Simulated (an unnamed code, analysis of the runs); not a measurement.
# Scatterers in a linear Co chain

Wanted: T(E), conductance and thermopower of the chain with each of a few defects.

Method: DFT RPBE, plane waves, PAW; relaxation of a chain's period, in the first sound run; inputs show where later runs differ, in the unnamed code.

Report form: the programs' logs are mostly left out.

**1. The structure**

The cell holds 1 atom: 1 Co. Cell: a = 7.500 Å, b = 7.500 Å, c = 2.344 Å, α = 90.0°, β = 90.0°, γ = 90.0°. Vacuum lies along a and b. The structure's axis is c.

**2. Relaxation of atoms and period**

Band widths follow the bond lengths, so the chain is relaxed first. The atoms and the third cell vector are free; the box across stays fixed as vacuum. Moments are seeded so that a magnetic state can form if it lies lower. A Fermi-Dirac smearing is set since the result may be a metal. The pressure printed is a third of the stress's trace over the whole box, vacuum included; only the stress along the axis is relaxed.

input.yaml reads:

```yaml
crystal:
  lattice:
    - [7.5, 0.0, 0.0]
    - [0.0, 7.5, 0.0]
    - [0.0, 0.0, 2.3436]
  atoms:
    - { symbol: Co, position: [0.5, 0.5, 0.0], spin: 2.0 }
magnetization:
  spin_polarized: true
kpoints:
  mp_grid: { grid: [1, 1, 35] }
scf:
  occupations: { method: fermi_dirac, width: 0.05 }
hamiltonian:
  xc: rpbe
relax:
  cell: { fix: [a, b, alpha, beta, gamma] }
  max_steps: 60
```

Command:

```console
$ dft run input.yaml --threads 4 --pin off --max-ram 8192MiB --backend cpu --events-out ev --progress --plain --runs-dir out
```

The job ended after 2.9 s (4 threads of INTEL XEON PLATINUM 8581C at 2.30GHz (Emerald Rapids), shared host; peak memory 0.46 GiB; 9.6 s of CPU time).

Relaxation path:

| step | energy less that of the first step (eV) | largest force component (eV/Å) | pressure (GPa) | volume (Å³) |
| --- | --- | --- | --- | --- |
| 1 | 0.0000 | 0.0000 | -0.55 | 131.83 |
| 2 | -0.0115 | 0.0000 | -0.41 | 130.20 |
| 3 | -0.0205 | 0.0000 | -0.05 | 126.64 |
| 4 | -0.0207 | 0.0000 | -0.12 | 127.23 |
| 5* | -0.0202 | 0.0000 | -0.11 | 127.23 |

Relaxation steps marked * repeat the geometry before them on a plane-wave basis chosen anew for their cell, so energy and pressure can jump there.

| cell as run | before | after | change |
| --- | --- | --- | --- |
| c (Å) | 2.344 | 2.262 | -3.5 % |

The relaxed structure:

```cif
data_structure
_symmetry_space_group_name_H-M 'P 1'
_symmetry_Int_Tables_number 1
_cell_length_a 7.5000
_cell_length_b 7.5000
_cell_length_c 2.2618
_cell_angle_alpha 90.000
_cell_angle_beta 90.000
_cell_angle_gamma 90.000
_cell_volume 127.23
loop_
_atom_site_label
_atom_site_type_symbol
_atom_site_fract_x
_atom_site_fract_y
_atom_site_fract_z
_atom_site_occupancy
Co1 Co 0.50000 0.50000 0.00000 1
```

Numbers from this step:

```yaml
energy_at_zero_smearing: -5128.2785 eV
total_moment: 2.282 μB
absolute_moment: 2.304 μB
cell_length_along_the_wire: 2.262 Å
```

Site moment by atom:

| atom | site moment (μB) |
| --- | --- |
| Co1 | 2.10 |

The cell's length comes to 2.262 Å with an absolute moment of 2.30 μB a cell.

**3. The perfect wire**

This step: DFT RPBE, plane waves, PAW; channels and complex bands of a perfect chain (unnamed code).

At the relaxed period the Bloch states of the perfect chain are found at each energy: those that move forward count the open channels, and those that decay describe how a disturbance dies away inside the wire itself. An energy step of 0.035 eV is under the 0.039 eV that the program asks for its thermal average at 300 K.

input.yaml, the sections that differ from step 2:

```yaml
crystal:
  lattice:
    - [7.5, 0.0, 0.0]
    - [0.0, 7.5, 0.0]
    - [0.0, 0.0, 2.2617831416]
  atoms:
    - { symbol: Co, position: [0.5, 0.5, 0.0], spin: 2.1 }
kpoints:
  mp_grid: { grid: [1, 1, 36] }
output:
  transmission:
    e_range: [-2, 2]
    de: 0.035
    kmesh: [1, 1]
    reduced_basis: true
    leads: [[0, 0]]
# magnetization, scf, hamiltonian: as in step 2
# relax: removed
```

The job ended after 14 s (4 threads; peak memory 0.55 GiB; 46 s of CPU time).

Numbers from this step:

* energy at zero smearing: -5128.2800 eV
* total moment: 2.275 μB
* absolute moment: 2.302 μB
* channels at the energy nearest the Fermi level, spin up: 1
* channels at the energy nearest the Fermi level, spin down: 4
* conductance of the lead as this run defines it: 2.500 G₀
* band gap: 0 eV

The open channels of the lead by energy, zero at the Fermi level:

| energy (eV) | spin up | spin down |
| --- | --- | --- |
| -2.000 | 4 | 1 |
| -1.895 | 5 | 1 |
| -1.790 | 5 | 1 |
| -1.685 | 5 | 1 |
| -1.615 | 5 | 1 |
| -1.510 | 5 | 1 |
| -1.405 | 4 | 3 |
| -1.300 | 4 | 3 |
| -1.195 | 4 | 3 |
| -1.090 | 3 | 3 |
| -0.985 | 1 | 3 |
| -0.915 | 1 | 3 |
| -0.810 | 1 | 5 |
| -0.705 | 1 | 5 |
| -0.600 | 1 | 5 |
| -0.495 | 1 | 5 |
| -0.390 | 1 | 5 |
| -0.285 | 1 | 5 |
| -0.215 | 1 | 4 |
| -0.110 | 1 | 4 |
| -0.005 | 1 | 4 |
| 0.100 | 1 | 4 |
| 0.205 | 1 | 4 |
| 0.310 | 1 | 4 |
| 0.415 | 1 | 4 |
| 0.485 | 1 | 5 |
| 0.590 | 1 | 5 |
| 0.695 | 1 | 5 |
| 0.800 | 1 | 5 |
| 0.905 | 1 | 5 |
| 1.010 | 1 | 5 |
| 1.115 | 1 | 5 |
| 1.185 | 1 | 1 |
| 1.290 | 1 | 1 |
| 1.395 | 1 | 1 |
| 1.500 | 1 | 1 |
| 1.605 | 1 | 1 |
| 1.710 | 1 | 1 |
| 1.815 | 1 | 1 |
| 1.885 | 1 | 1 |

Spin up; the slowest values at each energy, most degenerate partners merged, listed up to 1.5 1/Å. Im kz of the slowest decaying states against energy, zero at the Fermi level:

| energy (eV) | decay 1 (Å⁻¹) | decay 2 (Å⁻¹) | decay 3 (Å⁻¹) | decay 4 (Å⁻¹) |
| --- | --- | --- | --- | --- |
| -2.0000 | 0.320 | 0.816 | 1.25 | 1.26 |
| -1.7550 | 0.945 | 1.22 | 1.24 | 1.38 |
| -1.5100 | 1.04 | 1.19 | 1.22 | 1.35 |
| -1.2650 | 0.442 | 1.12 | 1.16 | 1.20 |
| -0.9850 | 0.141 | 0.271 | 0.713 | 1.13 |
| -0.7400 | 0.251 | 0.398 | 0.855 | 1.10 |
| -0.4950 | 0.310 | 0.488 | 0.961 | 1.07 |
| -0.2500 | 0.346 | 0.560 | 1.04 | 1.05 |
| -0.0050 | 0.367 | 0.620 | 1.00 | 1.10 |
| 0.2400 | 0.376 | 0.672 | 0.969 | 1.08 |
| 0.4850 | 0.375 | 0.717 | 0.933 | 1.06 |
| 0.7650 | 0.362 | 0.762 | 0.890 | 1.05 |
| 1.0100 | 0.339 | 0.797 | 0.851 | 1.03 |
| 1.2550 | 0.305 | 0.810 | 0.829 | 1.01 |
| 1.5000 | 0.256 | 0.767 | 0.858 | 0.970 |
| 1.7450 | 0.183 | 0.721 | 0.884 | 0.934 |

Spin down; the slowest values at each energy, most degenerate partners merged, listed up to 1.5 1/Å. Table of Im kz of the slowest decaying states by energy, zero at the Fermi level:

| energy (eV) | decay 1 (Å⁻¹) | decay 2 (Å⁻¹) | decay 3 (Å⁻¹) | decay 4 (Å⁻¹) |
| --- | --- | --- | --- | --- |
| -2.000 | 0.499 | 0.673 | 0.986 | 1.25 |
| -1.790 | 0.396 | 0.613 | 0.914 | 1.21 |
| -1.615 | 0.280 | 0.558 | 0.844 | 1.18 |
| -1.405 | 0.479 | 0.740 | 1.13 | 1.19 |
| -1.195 | 0.382 | 0.601 | 1.09 | 1.16 |
| -0.985 | 0.242 | 0.379 | 1.04 | 1.14 |
| -0.810 | 0.987 | 1.12 | 1.14 | 1.31 |
| -0.600 | 0.923 | 1.10 | 1.11 | 1.28 |
| -0.390 | 0.847 | 1.08 | 1.09 | 1.26 |
| -0.215 | 0.212 | 0.773 | 1.06 | 1.06 |
| -0.005 | 0.528 | 0.661 | 1.04 | 1.04 |
| 0.205 | 0.507 | 0.689 | 1.01 | 1.02 |
| 0.415 | 0.219 | 0.804 | 0.978 | 0.997 |
| 0.590 | 0.880 | 0.952 | 0.979 | 1.13 |
| 0.800 | 0.921 | 0.957 | 0.959 | 1.10 |
| 1.010 | 0.888 | 0.940 | 1.02 | 1.07 |
| 1.185 | 0.0772 | 0.148 | 0.190 | 0.860 |
| 1.395 | 0.146 | 0.297 | 0.496 | 0.825 |
| 1.605 | 0.169 | 0.387 | 0.653 | 0.788 |
| 1.815 | 0.168 | 0.456 | 0.749 | 0.765 |

By hand: the program gives 3.4436 × 10^14 S/m² over the cell's cross-section of 56.25 Å² = 5.625 × 10^-19 m², so one cell conducts 1.937 × 10^-4 S. Divided by G0 = 2e²/h = 7.748 × 10^-5 S this is 2.50 G0, a resistance of 5.16 kΩ.

At the computed energy nearest the Fermi level there are 1 spin-up and 4 spin-down channels, and the thermal average gives 2.50 G₀.

**4. Transmission, 14 atoms**

This step: DFT RPBE, plane waves, PAW; transmission of a junction in a chain (unnamed code).

System of this step: linear Co chain, one atom moved sideways, not relaxed. The cell holds 14 atoms: 14 Co. Cell: a = 7.500 Å, b = 7.500 Å, c = 31.665 Å, α = 90.0°, β = 90.0°, γ = 90.0°. Regions: held atoms, 8 atoms (8 Co); free atoms, 6 atoms (6 Co). Vacuum lies along a and b. The structure's axis is c.

The cell is now read as a scatterer between two semi-infinite leads, named by two sites one period apart. The scattering states in its self-consistent potential are matched to the leads' states at each energy. One point across is taken, as for a wire in vacuum.

input.yaml reads:

```yaml
crystal:
  lattice:
    - [7.5, 0.0, 0.0]
    - [0.0, 7.5, 0.0]
    - [0.0, 0.0, 31.6649639821]
  atoms:
    - { symbol: Co, position: [0.5, 0.5, 0.0], spin: 2.1 }
    - { symbol: Co, position: [0.5, 0.5, 0.071428571], spin: 2.1 }
    - { symbol: Co, position: [0.5, 0.5, 0.142857143], spin: 2.1 }
    - { symbol: Co, position: [0.5, 0.5, 0.214285714], spin: 2.1 }
    - { symbol: Co, position: [0.5, 0.5, 0.285714286], spin: 2.1 }
    - { symbol: Co, position: [0.5, 0.5, 0.357142857], spin: 2.1 }
    - { symbol: Co, position: [0.5, 0.5, 0.428571429], spin: 2.1 }
    - { symbol: Co, position: [0.553333333, 0.5, 0.5], spin: 2.1 }
    - { symbol: Co, position: [0.5, 0.5, 0.571428571], spin: 2.1 }
    - { symbol: Co, position: [0.5, 0.5, 0.642857143], spin: 2.1 }
    - { symbol: Co, position: [0.5, 0.5, 0.714285714], spin: 2.1 }
    - { symbol: Co, position: [0.5, 0.5, 0.785714286], spin: 2.1 }
    - { symbol: Co, position: [0.5, 0.5, 0.857142857], spin: 2.1 }
    - { symbol: Co, position: [0.5, 0.5, 0.928571429], spin: 2.1 }
magnetization:
  spin_polarized: true
kpoints:
  mp_grid: { grid: [1, 1, 4] }
scf:
  occupations: { method: fermi_dirac, width: 0.05 }
hamiltonian:
  xc: rpbe
output:
  transmission:
    e_range: [-2, 2]
    de: 0.035
    kmesh: [1, 1]
    reduced_basis: true
    leads: [[13, 0]]
  dos: { projected: true, e_range: [-4, 3] }
  write_potential: true
  write_density: true
  volumetric_format: npy
  elf: true
```

Wall time 4 min (4 threads); peak memory 5.5 GiB.

Numbers from this step:

```yaml
energy_at_zero_smearing: -71796.4312 eV
total_moment: 31.54 μB
absolute_moment: 32.04 μB
transmission_at_the_energy_nearest_the_fermi_level_spin_up: 0.9975
transmission_at_the_energy_nearest_the_fermi_level_spin_down: 3.889
step_of_the_lead_s_hamiltonian: 4.6 meV
conductance_of_the_junction: 2.444 G₀
```

The transmission by energy, zero at the Fermi level:

| energy (eV) | spin up | spin down |
| --- | --- | --- |
| -2.00 | 3.93 | 0.997 |
| -1.90 | 3.91 | 0.997 |
| -1.79 | 3.82 | 0.997 |
| -1.69 | 3.00 | 0.997 |
| -1.58 | 3.86 | 0.997 |
| -1.54 | 3.88 | 0.997 |
| -1.48 | 3.87 | 0.998 |
| -1.37 | 3.80 | 1.93 |
| -1.23 | 3.30 | 2.42 |
| -1.12 | 1.89 | 2.64 |
| -1.02 | 0.999 | 2.79 |
| -0.92 | 1.000 | 2.85 |
| -0.81 | 1.000 | 3.60 |
| -0.70 | 0.999 | 3.80 |
| -0.60 | 0.999 | 3.01 |
| -0.49 | 0.999 | 3.38 |
| -0.39 | 0.998 | 3.77 |
| -0.28 | 0.998 | 3.87 |
| -0.18 | 0.998 | 3.90 |
| -0.07 | 0.998 | 3.89 |
| -0.01 | 0.997 | 3.89 |
| 0.07 | 0.997 | 3.89 |
| 0.17 | 0.997 | 3.91 |
| 0.28 | 0.997 | 3.93 |
| 0.38 | 0.997 | 3.93 |
| 0.48 | 0.997 | 3.92 |
| 0.59 | 0.997 | 3.89 |
| 0.69 | 0.997 | 3.82 |
| 0.80 | 0.997 | 3.02 |
| 0.91 | 0.997 | 3.47 |
| 1.01 | 0.997 | 3.28 |
| 1.11 | 0.996 | 0.915 |
| 1.22 | 0.996 | 0.976 |
| 1.36 | 0.995 | 0.985 |
| 1.47 | 0.995 | 0.987 |
| 1.57 | 0.994 | 0.989 |
| 1.68 | 0.992 | 0.990 |
| 1.78 | 0.988 | 0.991 |
| 1.89 | 0.977 | 0.992 |
| 1.99 | 2.10 | 0.992 |

Open channels of the lead against energy, zero at the Fermi level:

| energy (eV) | spin up | spin down |
| --- | --- | --- |
| -2.000 | 4 | 1 |
| -1.895 | 5 | 1 |
| -1.790 | 5 | 1 |
| -1.685 | 5 | 1 |
| -1.615 | 5 | 1 |
| -1.510 | 5 | 1 |
| -1.405 | 4 | 3 |
| -1.300 | 4 | 3 |
| -1.195 | 3 | 3 |
| -1.090 | 2 | 3 |
| -0.985 | 1 | 3 |
| -0.915 | 1 | 3 |
| -0.810 | 1 | 5 |
| -0.705 | 1 | 5 |
| -0.600 | 1 | 5 |
| -0.495 | 1 | 5 |
| -0.390 | 1 | 5 |
| -0.285 | 1 | 5 |
| -0.215 | 1 | 4 |
| -0.110 | 1 | 4 |
| -0.005 | 1 | 4 |
| 0.100 | 1 | 4 |
| 0.205 | 1 | 4 |
| 0.310 | 1 | 4 |
| 0.415 | 1 | 5 |
| 0.485 | 1 | 5 |
| 0.590 | 1 | 5 |
| 0.695 | 1 | 5 |
| 0.800 | 1 | 5 |
| 0.905 | 1 | 5 |
| 1.010 | 1 | 5 |
| 1.115 | 1 | 1 |
| 1.185 | 1 | 1 |
| 1.290 | 1 | 1 |
| 1.395 | 1 | 1 |
| 1.500 | 1 | 1 |
| 1.605 | 1 | 1 |
| 1.710 | 1 | 1 |
| 1.815 | 1 | 1 |
| 1.885 | 1 | 1 |

Projected DOS an atom over height of the atomic layer and energy from the Fermi level. Layers: Co Co Co Co Co Co Co Co Co Co Co Co Co Co (hydrogen named only where alone); broadened by a Gaussian of 0.15 eV, since few k-points sample the long cell.

Ten even steps from '_' (0.17 states/eV) to '@' (4.02 states/eV), each cell a mean:
```
____________________________
----------::::::::::--------
%%%%%%%%%%%%%%##%%%%%%%%%%%%
****************************
::::::::::::::::::::::::::::
::::::::::::::::::::::::::::
::::::::::::::--::::::::::::
++++++++++++++++++++++++++++
@@%%@@%%@@@@%%%%%%@@@@%%@@%%
++++++++++++++++++++++++++++
****************************
%%%%%%##%%%%%%##%%%%%%##%%%%
@@@@@@@@@@@@@@@@@@@@@@@@@@@@
**************##************
--------------==------------
--------------==------------
**##**####****##****####**##
####%%####%%%%##%%%%####%%##
==========++==--==++========
::::::::::::......::::::::::
____________________________
____________________________
```
Columns: height of the atomic layer (Å) from 0 to 29.4; rows upwards: energy from the Fermi level (eV) from -3.98 to 1.47.

Site moment by atom:

| atom | site moment (μB) |
| --- | --- |
| Co1 | 2.10 |
| Co2 | 2.10 |
| Co3 | 2.10 |
| Co4 | 2.10 |
| Co5 | 2.10 |
| Co6 | 2.10 |
| Co7 | 2.10 |
| Co8 | 2.10 |
| Co9 | 2.10 |
| Co10 | 2.10 |
| Co11 | 2.10 |
| Co12 | 2.10 |
| Co13 | 2.10 |
| Co14 | 2.10 |

Spin density in the ca plane at fractional y = 0.500, with atoms of Co within 0.2 Å of it.

Ten even steps from '0' (0.0 e/Å³) to '9' (6.6 e/Å³), each cell a mean:
```
00000000000000000000000000000000000000000000
00000000000000000000000000000000000000000000
00000000000000000000000000000000000000000000
00000000000000000000000000000000000000000000
00000000000000000000000000000000000000000000
00000000000000000000000000000000000000000000
00000000000000000000000000000000000000000000
11000000000000000000000000000000000000000000
67100012000001000002100001000002100001100001
33000059200039200029400019500018610006810004
00000035100024100015200014200004300003400002
00000001000000000001000000000001000000000000
00000000000000000000000000000000000000000000
00000000000000000000000000000000000000000000
00000000000000000000000000000000000000000000
00000000000000000000000000000000000000000000
00000000000000000000000000000000000000000000
00000000000000000000000000000000000000000000
00000000000000000000000000000000000000000000
00000000000000000000000000000000000000000000
```
Columns run along c (16.0 Å, from fractional 0.49 to 1.00 of the cell), rows up along a (7.5 Å). Atoms in or near the plane, at fractional coordinates: Co at (0.50, 0.55), Co at (0.57, 0.50), Co at (0.64, 0.50), Co at (0.71, 0.50), Co at (0.79, 0.50), Co at (0.86, 0.50), Co at (0.93, 0.50).

Electrostatic potential energy in the ca plane at fractional y = 0.500, with atoms of Co within 0.2 Å of it. With pseudopotentials it is smooth inside the atoms' cores, unlike the true potential.

Values in eV, 11 rows by 16 columns, each cell a mean:
```
  2   2   2   2   2   2   2   2   2   2   2   2   2   2   2   2
  2   2   2   2   2   2   2   2   2   2   2   2   2   2   2   2
  0   1   2   2   2   2   2   2   2   2   2   1   2   2   2   2
-17  -2  -2   0  -2  -1  -1  -2   0  -2   0  -3   0  -2  -1  -1
-56 -13 -37 -13 -30 -21 -21 -30 -13 -36  -9 -37 -12 -31 -20 -22
-42 -14 -57 -24 -48 -36 -36 -48 -24 -57 -18 -57 -23 -49 -35 -37
 -4  -3 -23  -7 -18 -12 -13 -19  -7 -22  -5 -23  -7 -19 -12 -13
  2   1  -1   1   0   0   0   0   1   0   1   0   1   0   1   0
  2   2   2   2   2   2   2   2   2   2   2   2   2   2   2   2
  2   2   2   2   2   2   2   2   2   2   2   2   2   2   2   2
  2   2   2   2   2   2   2   2   2   2   2   2   2   2   2   2
```
Columns run along c (16.0 Å, from fractional 0.49 to 1.00 of the cell; values clipped at the 3rd and 97th percentile), rows up along a (7.5 Å). Atoms in or near the plane, at fractional coordinates: Co at (0.50, 0.55), Co at (0.57, 0.50), Co at (0.64, 0.50), Co at (0.71, 0.50), Co at (0.79, 0.50), Co at (0.86, 0.50), Co at (0.93, 0.50).

Valence density in the ca plane at fractional y = 0.500, with atoms of Co within 0.2 Å of it. It is the smooth field of the valence electrons, not physical close to the nuclei.

Ten steps, logarithmic in the rise over the least value, from '0' (0 e/Å³) to '9' (44 e/Å³), each cell a mean:
```
00000000000000000000000000000000000000000000
00000000000000000000000000000000000000000000
00000000000000000000000000000000000000000000
00000000000000000000000000000000000000000000
00000000000000000000000000000000000000000000
00000000000000000000000000000000000000000000
22100000000000000000000000000000000000000000
66411122100122210012110012210012210012210012
99621256411256521246521146631136631136641125
88521489721389731379841269841269952259962148
33211378621378631268731258741258841148852137
11000134211134311134311124321124321124421113
00000001000011100001000001100001000001100000
00000000000000000000000000000000000000000000
00000000000000000000000000000000000000000000
00000000000000000000000000000000000000000000
00000000000000000000000000000000000000000000
00000000000000000000000000000000000000000000
00000000000000000000000000000000000000000000
00000000000000000000000000000000000000000000
```
Columns run along c (16.0 Å, from fractional 0.49 to 1.00 of the cell), rows up along a (7.5 Å). Atoms in or near the plane, at fractional coordinates: Co at (0.50, 0.55), Co at (0.57, 0.50), Co at (0.64, 0.50), Co at (0.71, 0.50), Co at (0.79, 0.50), Co at (0.86, 0.50), Co at (0.93, 0.50).

By hand: the program gives 3.3665 × 10^14 S/m² over the cell's cross-section of 56.25 Å² = 5.625 × 10^-19 m², so one cell conducts 1.894 × 10^-4 S. Divided by G0 = 2e²/h = 7.748 × 10^-5 S this is 2.44 G0, a resistance of 5.28 kΩ.

The conductance is 2.44 G₀, with 1 spin-up and 4 spin-down channels open in the lead. The lead's Hamiltonian steps by 4.6 meV, which the program lets pass, though it counts in the error estimate.

**5. Landauer integrals, 14 atoms**

This step: Landauer integrals over the computed T(E), interpolated linearly between its energies (analysis of the runs above).

Conductance and thermopower are moments of T(E) over the thermal window; sliding the window along E stands for a gate that leaves T(E) rigid.

This step gave:

```yaml
conductance_at_300_k_interpolated_from_t_e: 2.444 G₀
thermopower_at_300_k: -0.03148 μV/K
lorenz_number_over_l0: 1.000
spin_polarisation_of_the_transmission: -59.17 %
```

T(E) held rigid; rough near sharp steps of T(E). Conductance at 300 K against shift of the leads' level:

shift of the leads' level (eV), conductance at 300 K (G₀) and a bar from the least value:
```
    -1.65       2.25 ####################
    -1.55       2.43 #######################
    -1.40       2.76 ############################
    -1.30       2.90 ##############################
    -1.20       2.54 ########################
    -1.10       2.08 #################
    -0.95       1.93 ###############
    -0.85       2.12 ##################
    -0.75       2.34 #####################
    -0.65       2.20 ###################
    -0.50       2.13 ##################
    -0.40       2.36 ######################
    -0.30       2.43 #######################
    -0.15       2.45 #######################
    -0.05       2.44 #######################
     0.05       2.45 #######################
     0.15       2.45 #######################
     0.30       2.46 #######################
     0.40       2.46 #######################
     0.50       2.46 #######################
     0.65       2.42 ######################
     0.75       2.22 ###################
     0.85       2.12 ##################
     0.95       2.19 ###################
     1.10       1.43 #######
     1.20       1.00 
     1.30       0.99 
     1.40       0.99 
     1.55       0.99 
     1.65       0.99
```

T(E) held rigid; rough near sharp steps of T(E). Table of thermopower at 300 K by shift of the leads' level:

| shift of the leads' level (eV) | thermopower at 300 K (μV/K) |
| --- | --- |
| -1.65 | -7.58 |
| -1.55 | -3.01 |
| -1.40 | -7.11 |
| -1.30 | 1.53 |
| -1.20 | 14.8 |
| -1.10 | 13.3 |
| -0.95 | -2.31 |
| -0.85 | -10.5 |
| -0.75 | -1.37 |
| -0.65 | 7.72 |
| -0.50 | -8.93 |
| -0.40 | -3.83 |
| -0.30 | -1.10 |
| -0.15 | -0.0186 |
| -0.05 | 0.0446 |
| 0.05 | -0.129 |
| 0.15 | -0.255 |
| 0.30 | -0.111 |
| 0.40 | 0.113 |
| 0.50 | 0.368 |
| 0.65 | 2.45 |
| 0.75 | 8.83 |
| 0.85 | -3.44 |
| 0.95 | 3.06 |
| 1.10 | 42.6 |
| 1.20 | 6.95 |
| 1.30 | 0.0591 |
| 1.40 | -0.0820 |
| 1.55 | -0.00824 |
| 1.65 | 0.0422 |

The two levels move by half the bias each and T(E) is held rigid. Current from the zero-bias T(E) against bias:

| bias (V) | current from the zero-bias T(E) (μA) |
| --- | --- |
| 0.000 | 0 |
| 0.100 | 18.9 |
| 0.200 | 37.9 |
| 0.300 | 56.9 |
| 0.400 | 75.8 |
| 0.500 | 94.8 |
| 0.600 | 114 |
| 0.700 | 133 |
| 0.800 | 151 |
| 0.900 | 170 |
| 1.000 | 188 |
| 1.100 | 206 |
| 1.200 | 223 |
| 1.300 | 241 |
| 1.400 | 259 |
| 1.500 | 277 |
| 1.600 | 294 |
| 1.700 | 311 |
| 1.800 | 327 |
| 1.900 | 343 |
| 2.000 | 359 |

By hand, Mott's formula: S = −(π²k²T/3e) d ln T/dE, and π²k²T/3e = 7.33 μV/K × eV at 300 K. The computed T is 4.89 at -0.075 eV and 4.89 at +0.065 eV (both spins added), so d ln T/dE ≈ 0.00192 per eV and S ≈ -0.0141 μV/K, against -0.0315 from the integrals.

The thermopower is -0.0315 μV/K. The Lorenz ratio is 1.00, where the Wiedemann-Franz law gives 1. Moving the level by up to 0.1 eV either way gives -0.21 to 0.060 μV/K.

[end of part 1 of 3]

[Logs are printed without paths, hosts, clocks, repeated set-up lines and the standing remarks that a program may print on its own settings, such as how far it seeks lower states.]

[Hosts, paths, dates, database ids (printed as entryN), source tags and the programs' standing remarks are cut or masked in the printed files.]
